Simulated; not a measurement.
**armchair BAs nanoribbon (N = 6, H edges): bands under strain**

Wanted: the relaxed geometry and the bands of the armchair BAs nanoribbon (N = 6, H edges).

Main program and level: unnamed code; DFT PBE, plane waves, PAW; relaxation of a wire's period, in the first sound run; inputs show where later runs differ.

Most raw output is cut from this account.

### 1. The starting structure

The cell holds 16 atoms: 6 B, 6 As and 4 H. Its edges and angles: a = 18.085 Å, b = 7.000 Å, c = 5.880 Å, α = 90.0°, β = 90.0°, γ = 90.0°. Vacuum lies along a and b. The structure's axis is c.

### 2. Relaxing the period

Band widths follow the bond lengths, so the wire is relaxed first. The atoms and the third cell vector are free; the box across stays fixed as vacuum. A Fermi-Dirac smearing is set since the result may be a metal. The pressure printed is a third of the stress's trace over the whole box, vacuum included; only the stress along the axis is relaxed.

File input.yaml:

```yaml
crystal:
  lattice:
    - [18.085, 0.0, 0.0]
    - [0.0, 7.0, 0.0]
    - [0.0, 0.0, 5.88]
  atoms:
    - { symbol: B, position: [0.265360139, 0.5, 0.0] }
    - { symbol: B, position: [0.453074796, 0.5, 0.0] }
    - { symbol: B, position: [0.640789454, 0.5, 0.0] }
    - { symbol: As, position: [0.265360139, 0.5, 0.333333333] }
    - { symbol: As, position: [0.453074796, 0.5, 0.333333333] }
    - { symbol: As, position: [0.640789454, 0.5, 0.333333333] }
    - { symbol: H, position: [0.789716134, 0.5, 0.402210884] }
    - { symbol: H, position: [0.19353055, 0.5, 0.460884354] }
    - { symbol: B, position: [0.359217467, 0.5, 0.5] }
    - { symbol: B, position: [0.546932125, 0.5, 0.5] }
    - { symbol: B, position: [0.734646783, 0.5, 0.5] }
    - { symbol: As, position: [0.359217467, 0.5, 0.833333333] }
    - { symbol: As, position: [0.546932125, 0.5, 0.833333333] }
    - { symbol: As, position: [0.734646783, 0.5, 0.833333333] }
    - { symbol: H, position: [0.210290787, 0.5, 0.902210884] }
    - { symbol: H, position: [0.806476371, 0.5, 0.960884354] }
kpoints:
  mp_grid: { grid: [1, 1, 14] }
scf:
  occupations: { method: fermi_dirac, width: 0.05 }
hamiltonian:
  xc: pbe
relax:
  cell: { fix: [a, b, alpha, beta, gamma] }
  max_steps: 45
  f_tol: 0.03
```

Launch:

```bash
$ dft run input.yaml --threads 4 --pin off --max-ram 16384MiB --backend cpu --events-out ev --progress --plain --runs-dir out
```

The job ended after 23 s (4 threads of Intel Xeon Platinum 8559C (Emerald Rapids), shared host; peak memory 1.5 GiB).

Step by step:

| step | energy less that of the first step (eV) | largest force component (eV/Å) | pressure (GPa) | volume (Å³) |
| --- | --- | --- | --- | --- |
| 1 | 0.0000 | 1.0779 | -0.20 | 744.38 |
| 2 | -0.1527 | 0.4604 | 0.01 | 746.95 |
| 3 | -0.1754 | 0.0975 | 0.09 | 744.57 |
| 4 | -0.1764 | 0.0062 | 0.12 | 744.52 |
| 5* | -0.1765 | 0.0062 | 0.12 | 744.52 |

Relaxation steps marked * repeat the geometry before them on a plane-wave basis chosen anew for their cell, so energy and pressure can jump there.

Forces are held to the 4 operations that the run works with; a distortion that breaks them can't arise in this run.

| cell as run | before | after | change |
| --- | --- | --- | --- |
| c (Å) | 5.880 | 5.881 | +0.0 % |

The atoms that moved most (Å, along periodic axes as changes of fractional coordinates times the final cell, across vacuum about the mean position):

| atom | dx | dy | dz | length |
| --- | --- | --- | --- | --- |
| As14 | -0.093 | 0.000 | -0.050 | 0.106 |
| As4 | 0.093 | 0.000 | -0.050 | 0.106 |
| H8 | 0.098 | 0.000 | -0.038 | 0.105 |
| H16 | -0.098 | 0.000 | -0.038 | 0.105 |
| H7 | 0.046 | 0.000 | 0.007 | 0.046 |
| H15 | -0.046 | 0.000 | 0.007 | 0.046 |
| B9 | 0.021 | 0.000 | 0.022 | 0.030 |
| B3 | -0.021 | 0.000 | 0.022 | 0.030 |

The relaxed structure:

```cif
data_structure
_symmetry_space_group_name_H-M 'P 1'
_symmetry_Int_Tables_number 1
_cell_length_a 18.0850
_cell_length_b 7.0000
_cell_length_c 5.8811
_cell_angle_alpha 90.000
_cell_angle_beta 90.000
_cell_angle_gamma 90.000
_cell_volume 744.52
loop_
_atom_site_label
_atom_site_type_symbol
_atom_site_fract_x
_atom_site_fract_y
_atom_site_fract_z
_atom_site_occupancy
B1 B 0.26573 0.50000 0.00028 1
B2 B 0.45284 0.50000 0.00290 1
B3 B 0.63964 0.50000 0.00381 1
As4 As 0.27051 0.50000 0.32477 1
As5 As 0.45340 0.50000 0.33565 1
As6 As 0.64061 0.50000 0.33780 1
H7 H 0.79225 0.50000 0.40344 1
H8 H 0.19893 0.50000 0.45445 1
B9 B 0.36036 0.50000 0.50381 1
B10 B 0.54716 0.50000 0.50290 1
B11 B 0.73427 0.50000 0.50028 1
As12 As 0.35939 0.50000 0.83780 1
As13 As 0.54660 0.50000 0.83565 1
As14 As 0.72949 0.50000 0.82477 1
H15 H 0.20775 0.50000 0.90344 1
H16 H 0.80107 0.50000 0.95445 1
```

This step gave:

- cell length along the wire: 5.881 Å

The cell's length comes to 5.881 Å with spin left out.

### 3. The wire at its relaxed period

This step: DFT PBE, plane waves, PAW; bands of a perfect wire.

At the relaxed period the bands are computed along the axis; those that cross an energy going forward count the channels that a perfect wire would open there.

File input.yaml:

```yaml
crystal:
  lattice:
    - [18.085, 0.0, 0.0]
    - [0.0, 7.0, 0.0]
    - [0.0, 0.0, 5.8811098827]
  atoms:
    - { symbol: B, position: [0.265728743, 0.5, 0.000280793] }
    - { symbol: B, position: [0.452835219, 0.5, 0.002898373] }
    - { symbol: B, position: [0.639644461, 0.5, 0.003812941] }
    - { symbol: As, position: [0.270513144, 0.5, 0.324767298] }
    - { symbol: As, position: [0.453396266, 0.5, 0.335645599] }
    - { symbol: As, position: [0.640612576, 0.5, 0.337802985] }
    - { symbol: H, position: [0.792250356, 0.5, 0.403435008] }
    - { symbol: H, position: [0.198930645, 0.5, 0.454452241] }
    - { symbol: B, position: [0.360355539, 0.5, 0.503812941] }
    - { symbol: B, position: [0.547164781, 0.5, 0.502898373] }
    - { symbol: B, position: [0.734271257, 0.5, 0.500280793] }
    - { symbol: As, position: [0.359387424, 0.5, 0.837802985] }
    - { symbol: As, position: [0.546603734, 0.5, 0.835645599] }
    - { symbol: As, position: [0.729486856, 0.5, 0.824767298] }
    - { symbol: H, position: [0.207749644, 0.5, 0.903435008] }
    - { symbol: H, position: [0.801069355, 0.5, 0.954452241] }
kpoints:
  mp_grid: { grid: [1, 1, 14] }
  band_path: { path: ["Γ", Z], npoints: 90 }
scf:
  occupations: { method: fermi_dirac, width: 0.05 }
hamiltonian:
  xc: pbe
output:
  dos: { e_range: [-5, 4] }
  write_potential: true
  write_density: true
  volumetric_format: npy
```

Wall time 39 s (4 threads); peak memory 3 GiB; 2.5 min of CPU time.

This step gave:

- band gap: 1.051 eV

The electronic bands at the labelled points (eV, zero at the Fermi level; v1 is the highest filled band, c1 the lowest empty one):

| point | v4 | v3 | v2 | v1 | c1 | c2 | c3 | c4 |
| --- | --- | --- | --- | --- | --- | --- | --- | --- |
| Γ | -2.26 | -1.18 | -0.99 | -0.53 | 0.53 | 0.97 | 1.13 | 2.63 |
| halfway | -2.10 | -2.01 | -1.42 | -1.17 | 1.14 | 1.46 | 2.10 | 2.29 |
| Z | -2.46 | -2.46 | -1.64 | -1.64 | 1.51 | 1.51 | 2.41 | 2.41 |

The gap is 1.05 eV, with spin left out.

On this path the gap is direct, 1.05 eV, with the valence top at Γ and the conduction bottom at Γ.

### 4. At a strained period, period over the relaxed period 0.96, k-mesh 1×1×11

This step: DFT PBE, plane waves, PAW; relaxation at a fixed period.

The period is set to 0.96 times the relaxed one and the atoms relax within it: strain changes bond lengths and angles, which shifts the bands against each other. Against the first PBE run of this kind, the mesh along the wire has 11 points against 14.

The cell differs from the one that the last finished run ended in (c 5.881 → 5.646 Å).

Edit input.yaml of step 3 so:

```diff
@@ -4,3 +4,3 @@
     - [0.0, 7.0, 0.0]
-    - [0.0, 0.0, 5.8811098827]
+    - [0.0, 0.0, 5.6458654874]
   atoms:
@@ -23,3 +23,3 @@
 kpoints:
-  mp_grid: { grid: [1, 1, 14] }
+  mp_grid: { grid: [1, 1, 11] }
   band_path: { path: ["Γ", Z], npoints: 90 }
@@ -29,6 +29,6 @@
   xc: pbe
+relax:
+  max_steps: 40
+  f_tol: 0.02
 output:
-  dos: { e_range: [-5, 4] }
-  write_potential: true
-  write_density: true
-  volumetric_format: npy
+  stress: true
```

Wall time 43 s (4 threads); peak memory 3 GiB; 2.8 min of CPU time.

The steps of the relaxation:

| step | energy less that of the first step (eV) | largest force component (eV/Å) |
| --- | --- | --- |
| 1 | 0.0000 | 0.9825 |
| 2 | -0.1476 | 0.3919 |
| 3 | -0.1738 | 0.0358 |
| 4 | -0.1740 | 0.0087 |

Forces are held to the 4 operations that the run works with; a distortion that breaks them can't arise in this run.

The atoms that moved most (Å):

```
atom      dx     dy      dz  length
 H16   0.031  0.000   0.117   0.121
  H8  -0.031  0.000   0.117   0.121
 H15  -0.043  0.000  -0.106   0.114
  H7   0.043  0.000  -0.106   0.114
 B11   0.074  0.000  -0.032   0.080
  B1  -0.074  0.000  -0.032   0.080
As14   0.073  0.000   0.023   0.077
 As4  -0.073  0.000   0.023   0.077
```

The relaxed structure:

```xyz
16
Lattice="18.0850 0.0000 0.0000 0.0000 7.0000 0.0000 0.0000 0.0000 5.6459" Properties=species:S:1:pos:R:3
B     4.7321    3.5000   -0.0306
B     8.1778    3.5000    0.0005
B    11.6008    3.5000    0.0023
As    4.8189    3.5000    1.8566
As    8.1899    3.5000    1.9107
As   11.6192    3.5000    1.9249
H    14.3704    3.5000    2.1715
H     3.5667    3.5000    2.6829
B     6.4842    3.5000    2.8253
B     9.9072    3.5000    2.8234
B    13.3529    3.5000    2.7923
As    6.4658    3.5000    4.7478
As    9.8951    3.5000    4.7337
As   13.2661    3.5000    4.6795
H     3.7146    3.5000    4.9945
H    14.5183    3.5000    5.5058
```

Numbers from this step:

- band gap: 0.9364 eV

Electronic bands along the path, in eV, zero at the Fermi level; v1 is the highest filled band, c1 the lowest empty one:

```csv
point,v4,v3,v2,v1,c1,c2,c3,c4
Γ,-2.18,-1.18,-1.04,-0.47,0.47,1.00,1.17,2.23
halfway,-2.28,-2.01,-1.45,-1.31,1.08,1.43,2.22,2.23
Z,-2.57,-2.57,-1.78,-1.78,1.39,1.39,2.60,2.60
```

The gap is 0.936 eV, against 1.05 eV under PBE at the relaxed period.

### 5. Strain along the wire, period over the relaxed period 0.98, k-mesh 1×1×11

The period is set to 0.98 times the relaxed one and the atoms relax within it: strain changes bond lengths and angles, which shifts the bands against each other. Against the first PBE run of this kind, the mesh along the wire has 11 points against 14.

The cell differs from the one that the last finished run ended in (c 5.646 → 5.763 Å).

Edit input.yaml of step 4 so:

```diff
@@ -4,3 +4,3 @@
     - [0.0, 7.0, 0.0]
-    - [0.0, 0.0, 5.6458654874]
+    - [0.0, 0.0, 5.7634876851]
   atoms:
```

Elapsed: 43 s, on 4 threads; peak memory 3 GiB.

The steps of the relaxation:

| step | energy less that of the first step (eV) | largest force component (eV/Å) |
| --- | --- | --- |
| 1 | 0.0000 | 0.4296 |
| 2 | -0.0343 | 0.1678 |
| 3 | -0.0398 | 0.0185 |
| 4 | -0.0398 | 0.0185 |

The run keeps the 4 symmetry operations that it works with, so distortions that break them were not tested.

The atoms that moved most (Å):

```csv
atom,dx,dy,dz,length
H16,0.013,0.000,0.060,0.061
H8,-0.013,0.000,0.060,0.061
H15,-0.020,0.000,-0.055,0.059
H7,0.020,0.000,-0.055,0.059
B11,0.036,0.000,-0.017,0.040
B1,-0.036,0.000,-0.017,0.040
As4,-0.035,0.000,0.011,0.036
As14,0.035,0.000,0.011,0.036
```

The relaxed structure:

```xyz
16
Lattice="18.0850 0.0000 0.0000 0.0000 7.0000 0.0000 0.0000 0.0000 5.7635" Properties=species:S:1:pos:R:3
B     4.7700    3.5000   -0.0154
B     8.1840    3.5000    0.0101
B    11.5828    3.5000    0.0137
As    4.8577    3.5000    1.8827
As    8.1955    3.5000    1.9423
As   11.6009    3.5000    1.9555
H    14.3483    3.5000    2.2698
H     3.5845    3.5000    2.6792
B     6.5022    3.5000    2.8955
B     9.9010    3.5000    2.8919
B    13.3150    3.5000    2.8663
As    6.4841    3.5000    4.8373
As    9.8895    3.5000    4.8241
As   13.2273    3.5000    4.7644
H     3.7367    3.5000    5.1515
H    14.5005    3.5000    5.5609
```

The gap is 0.994 eV, against 1.05 eV under PBE at the relaxed period.

### 6. Strain along the wire, period over the relaxed period 1.02, k-mesh 1×1×11

The period is set to 1.02 times the relaxed one and the atoms relax within it: strain changes bond lengths and angles, which shifts the bands against each other. Against the first PBE run of this kind, the mesh along the wire has 11 points against 14.

The cell differs from the one that the last finished run ended in (c 5.763 → 5.999 Å).

Edit input.yaml of step 5 so:

```diff
@@ -4,3 +4,3 @@
     - [0.0, 7.0, 0.0]
-    - [0.0, 0.0, 5.7634876851]
+    - [0.0, 0.0, 5.9987320804]
   atoms:
```

Elapsed: 45 s, on 4 threads; peak memory 3.2 GiB.

Relaxation path:

```
step  energy less that of the first step (eV)  largest force component (eV/Å)
   1                                   0.0000                          0.3105
   2                                  -0.0278                          0.1138
   3                                  -0.0311                          0.0181
   4                                  -0.0311                          0.0180
```

Forces are held to the 4 operations that the run works with; a distortion that breaks them can't arise in this run.

The atoms that moved most (Å):

| atom | dx | dy | dz | length |
| --- | --- | --- | --- | --- |
| H16 | -0.013 | 0.000 | -0.059 | 0.061 |
| H8 | 0.013 | 0.000 | -0.059 | 0.061 |
| H7 | -0.015 | 0.000 | 0.058 | 0.059 |
| H15 | 0.015 | 0.000 | 0.058 | 0.059 |
| B1 | 0.031 | 0.000 | 0.017 | 0.035 |
| B11 | -0.031 | 0.000 | 0.017 | 0.035 |
| As4 | 0.032 | 0.000 | -0.012 | 0.034 |
| As14 | -0.032 | 0.000 | -0.012 | 0.034 |

Final coordinates:

```xyz
16
Lattice="18.0850 0.0000 0.0000 0.0000 7.0000 0.0000 0.0000 0.0000 5.9987" Properties=species:S:1:pos:R:3
B     4.8364    3.5000    0.0183
B     8.1920    3.5000    0.0222
B    11.5547    3.5000    0.0291
As    4.9243    3.5000    1.9366
As    8.2044    3.5000    2.0071
As   11.5746    3.5000    2.0184
H    14.3131    3.5000    2.4776
H     3.6103    3.5000    2.6668
B     6.5303    3.5000    3.0285
B     9.8930    3.5000    3.0216
B    13.2486    3.5000    3.0177
As    6.5104    3.5000    5.0178
As    9.8806    3.5000    5.0065
As   13.1607    3.5000    4.9360
H     3.7719    3.5000    5.4770
H    14.4747    3.5000    5.6662
```

The electronic bands at the labelled points (eV, zero at the Fermi level; v1 is the highest filled band, c1 the lowest empty one):

```
  point     v4     v3     v2     v1    c1    c2    c3    c4
      Γ  -2.17  -1.22  -0.92  -0.55  0.55  0.96  1.12  2.72
halfway  -2.02  -2.01  -1.40  -1.11  1.17  1.47  2.05  2.32
      Z  -2.40  -2.40  -1.56  -1.56  1.56  1.56  2.25  2.25
```

The gap is 1.11 eV, against 1.05 eV under PBE at the relaxed period.

### 7. At a strained period, period over the relaxed period 1.04, k-mesh 1×1×10

The period is set to 1.04 times the relaxed one and the atoms relax within it: strain changes bond lengths and angles, which shifts the bands against each other. Against the first PBE run of this kind, the mesh along the wire has 10 points against 14.

The cell differs from the one that the last finished run ended in (c 5.999 → 6.116 Å).

Edit input.yaml of step 6 so:

```diff
@@ -4,3 +4,3 @@
     - [0.0, 7.0, 0.0]
-    - [0.0, 0.0, 5.9987320804]
+    - [0.0, 0.0, 6.116354278]
   atoms:
@@ -23,3 +23,3 @@
 kpoints:
-  mp_grid: { grid: [1, 1, 11] }
+  mp_grid: { grid: [1, 1, 10] }
   band_path: { path: ["Γ", Z], npoints: 90 }
```

It took 45 s on 4 threads; peak memory 3.2 GiB.

Step by step:

```csv
step,energy less that of the first step (eV),largest force component (eV/Å)
1,0.0000,0.5298
2,-0.1023,0.1826
3,-0.1132,0.0382
4,-0.1134,0.0046
```

The run keeps the 4 symmetry operations that it works with, so distortions that break them were not tested.

The atoms that moved most (Å):

```
atom      dx     dy      dz  length
 H16  -0.026  0.000  -0.119   0.122
  H8   0.026  0.000  -0.119   0.122
  H7  -0.033  0.000   0.112   0.117
 H15   0.033  0.000   0.112   0.117
  B1   0.063  0.000   0.032   0.071
 B11  -0.063  0.000   0.032   0.071
As14  -0.064  0.000  -0.023   0.068
 As4   0.064  0.000  -0.023   0.068
```

The relaxed structure:

```xyz
16
Lattice="18.0850 0.0000 0.0000 0.0000 7.0000 0.0000 0.0000 0.0000 6.1164" Properties=species:S:1:pos:R:3
B     4.8689    3.5000    0.0340
B     8.1966    3.5000    0.0271
B    11.5436    3.5000    0.0372
As    4.9562    3.5000    1.9631
As    8.2075    3.5000    2.0425
As   11.5618    3.5000    2.0520
H    14.2946    3.5000    2.5792
H     3.6234    3.5000    2.6601
B     6.5414    3.5000    3.0954
B     9.8884    3.5000    3.0853
B    13.2161    3.5000    3.0922
As    6.5232    3.5000    5.1102
As    9.8775    3.5000    5.1007
As   13.1288    3.5000    5.0212
H     3.7904    3.5000    5.6374
H    14.4616    3.5000    5.7183
```

The electronic bands at the labelled points (eV, zero at the Fermi level; v1 is the highest filled band, c1 the lowest empty one):

| point | v4 | v3 | v2 | v1 | c1 | c2 | c3 | c4 |
| --- | --- | --- | --- | --- | --- | --- | --- | --- |
| Γ | -2.08 | -1.27 | -0.84 | -0.58 | 0.58 | 0.95 | 1.10 | 2.71 |
| halfway | -2.00 | -1.94 | -1.38 | -1.04 | 1.19 | 1.47 | 1.99 | 2.34 |
| Z | -2.35 | -2.35 | -1.49 | -1.49 | 1.60 | 1.60 | 2.08 | 2.08 |

The gap is 1.16 eV, against 1.05 eV under PBE at the relaxed period.

### 8. Strain along the wire, period over the relaxed period 1.06, k-mesh 1×1×10

The period is set to 1.06 times the relaxed one and the atoms relax within it: strain changes bond lengths and angles, which shifts the bands against each other. Against the first PBE run of this kind, the mesh along the wire has 10 points against 14.

The cell differs from the one that the last finished run ended in (c 6.116 → 6.234 Å).

Edit input.yaml of step 7 so:

```diff
@@ -4,3 +4,3 @@
     - [0.0, 7.0, 0.0]
-    - [0.0, 0.0, 6.116354278]
+    - [0.0, 0.0, 6.2339764757]
   atoms:
```

The job ended after 47 s (4 threads; peak memory 3.3 GiB; 3.1 min of CPU time).

The gap is 1.22 eV, against 1.05 eV under PBE at the relaxed period.

### 9. Side by side

Times are for 4 threads of Intel Xeon Platinum 8559C (Emerald Rapids), shared host. Results by setting:

```csv
no.,period over the relaxed period,k-mesh,free energy less the lowest (eV),pressure (GPa),band gap (eV),time,memory (GiB)
1,0.96,1×1×11,0.2159,1.153,0.9364,43 s,3.0
2,0.98,1×1×11,0.002445,0.6217,0.9936,43 s,3.0
3,1.02,1×1×11,0,-0.3572,1.108,45 s,3.2
4,1.04,1×1×10,0.1924,-0.7825,1.163,45 s,3.2
5,1.06,1×1×10,0.5017,-1.180,1.220,47 s,3.3
```

### 10. What came out

| Property | Result |
| --- | --- |
| cell length, PBE | 5.881 Å |
| gap, PBE | 1.05 eV |
| gap, period scaled by 0.96 | 0.936 eV |
| gap, period scaled by 0.98 | 0.994 eV |
| gap, period scaled by 1.02 | 1.11 eV |
| gap, period scaled by 1.04 | 1.16 eV |
| gap, period scaled by 1.06 | 1.22 eV |

**Reading.** Under PBE the cell's length is 5.88 Å, and a gap of 1.05 eV makes it a semiconductor. Strain matters: under PBE the gap goes from 1.05 eV to 0.936 eV at 0.96 times the period, 0.994 eV at 0.98 times the period, 1.11 eV at 1.02 times the period, 1.16 eV at 1.04 times the period and 1.22 eV at 1.06 times the period.

[Logs are printed without paths, hosts, clocks, repeated set-up lines and the standing remarks that a program may print on its own settings, such as how far it seeks lower states.]

[Hosts, paths, dates, database ids (printed as entryN), source tags and the programs' standing remarks are cut or masked in the printed files.]
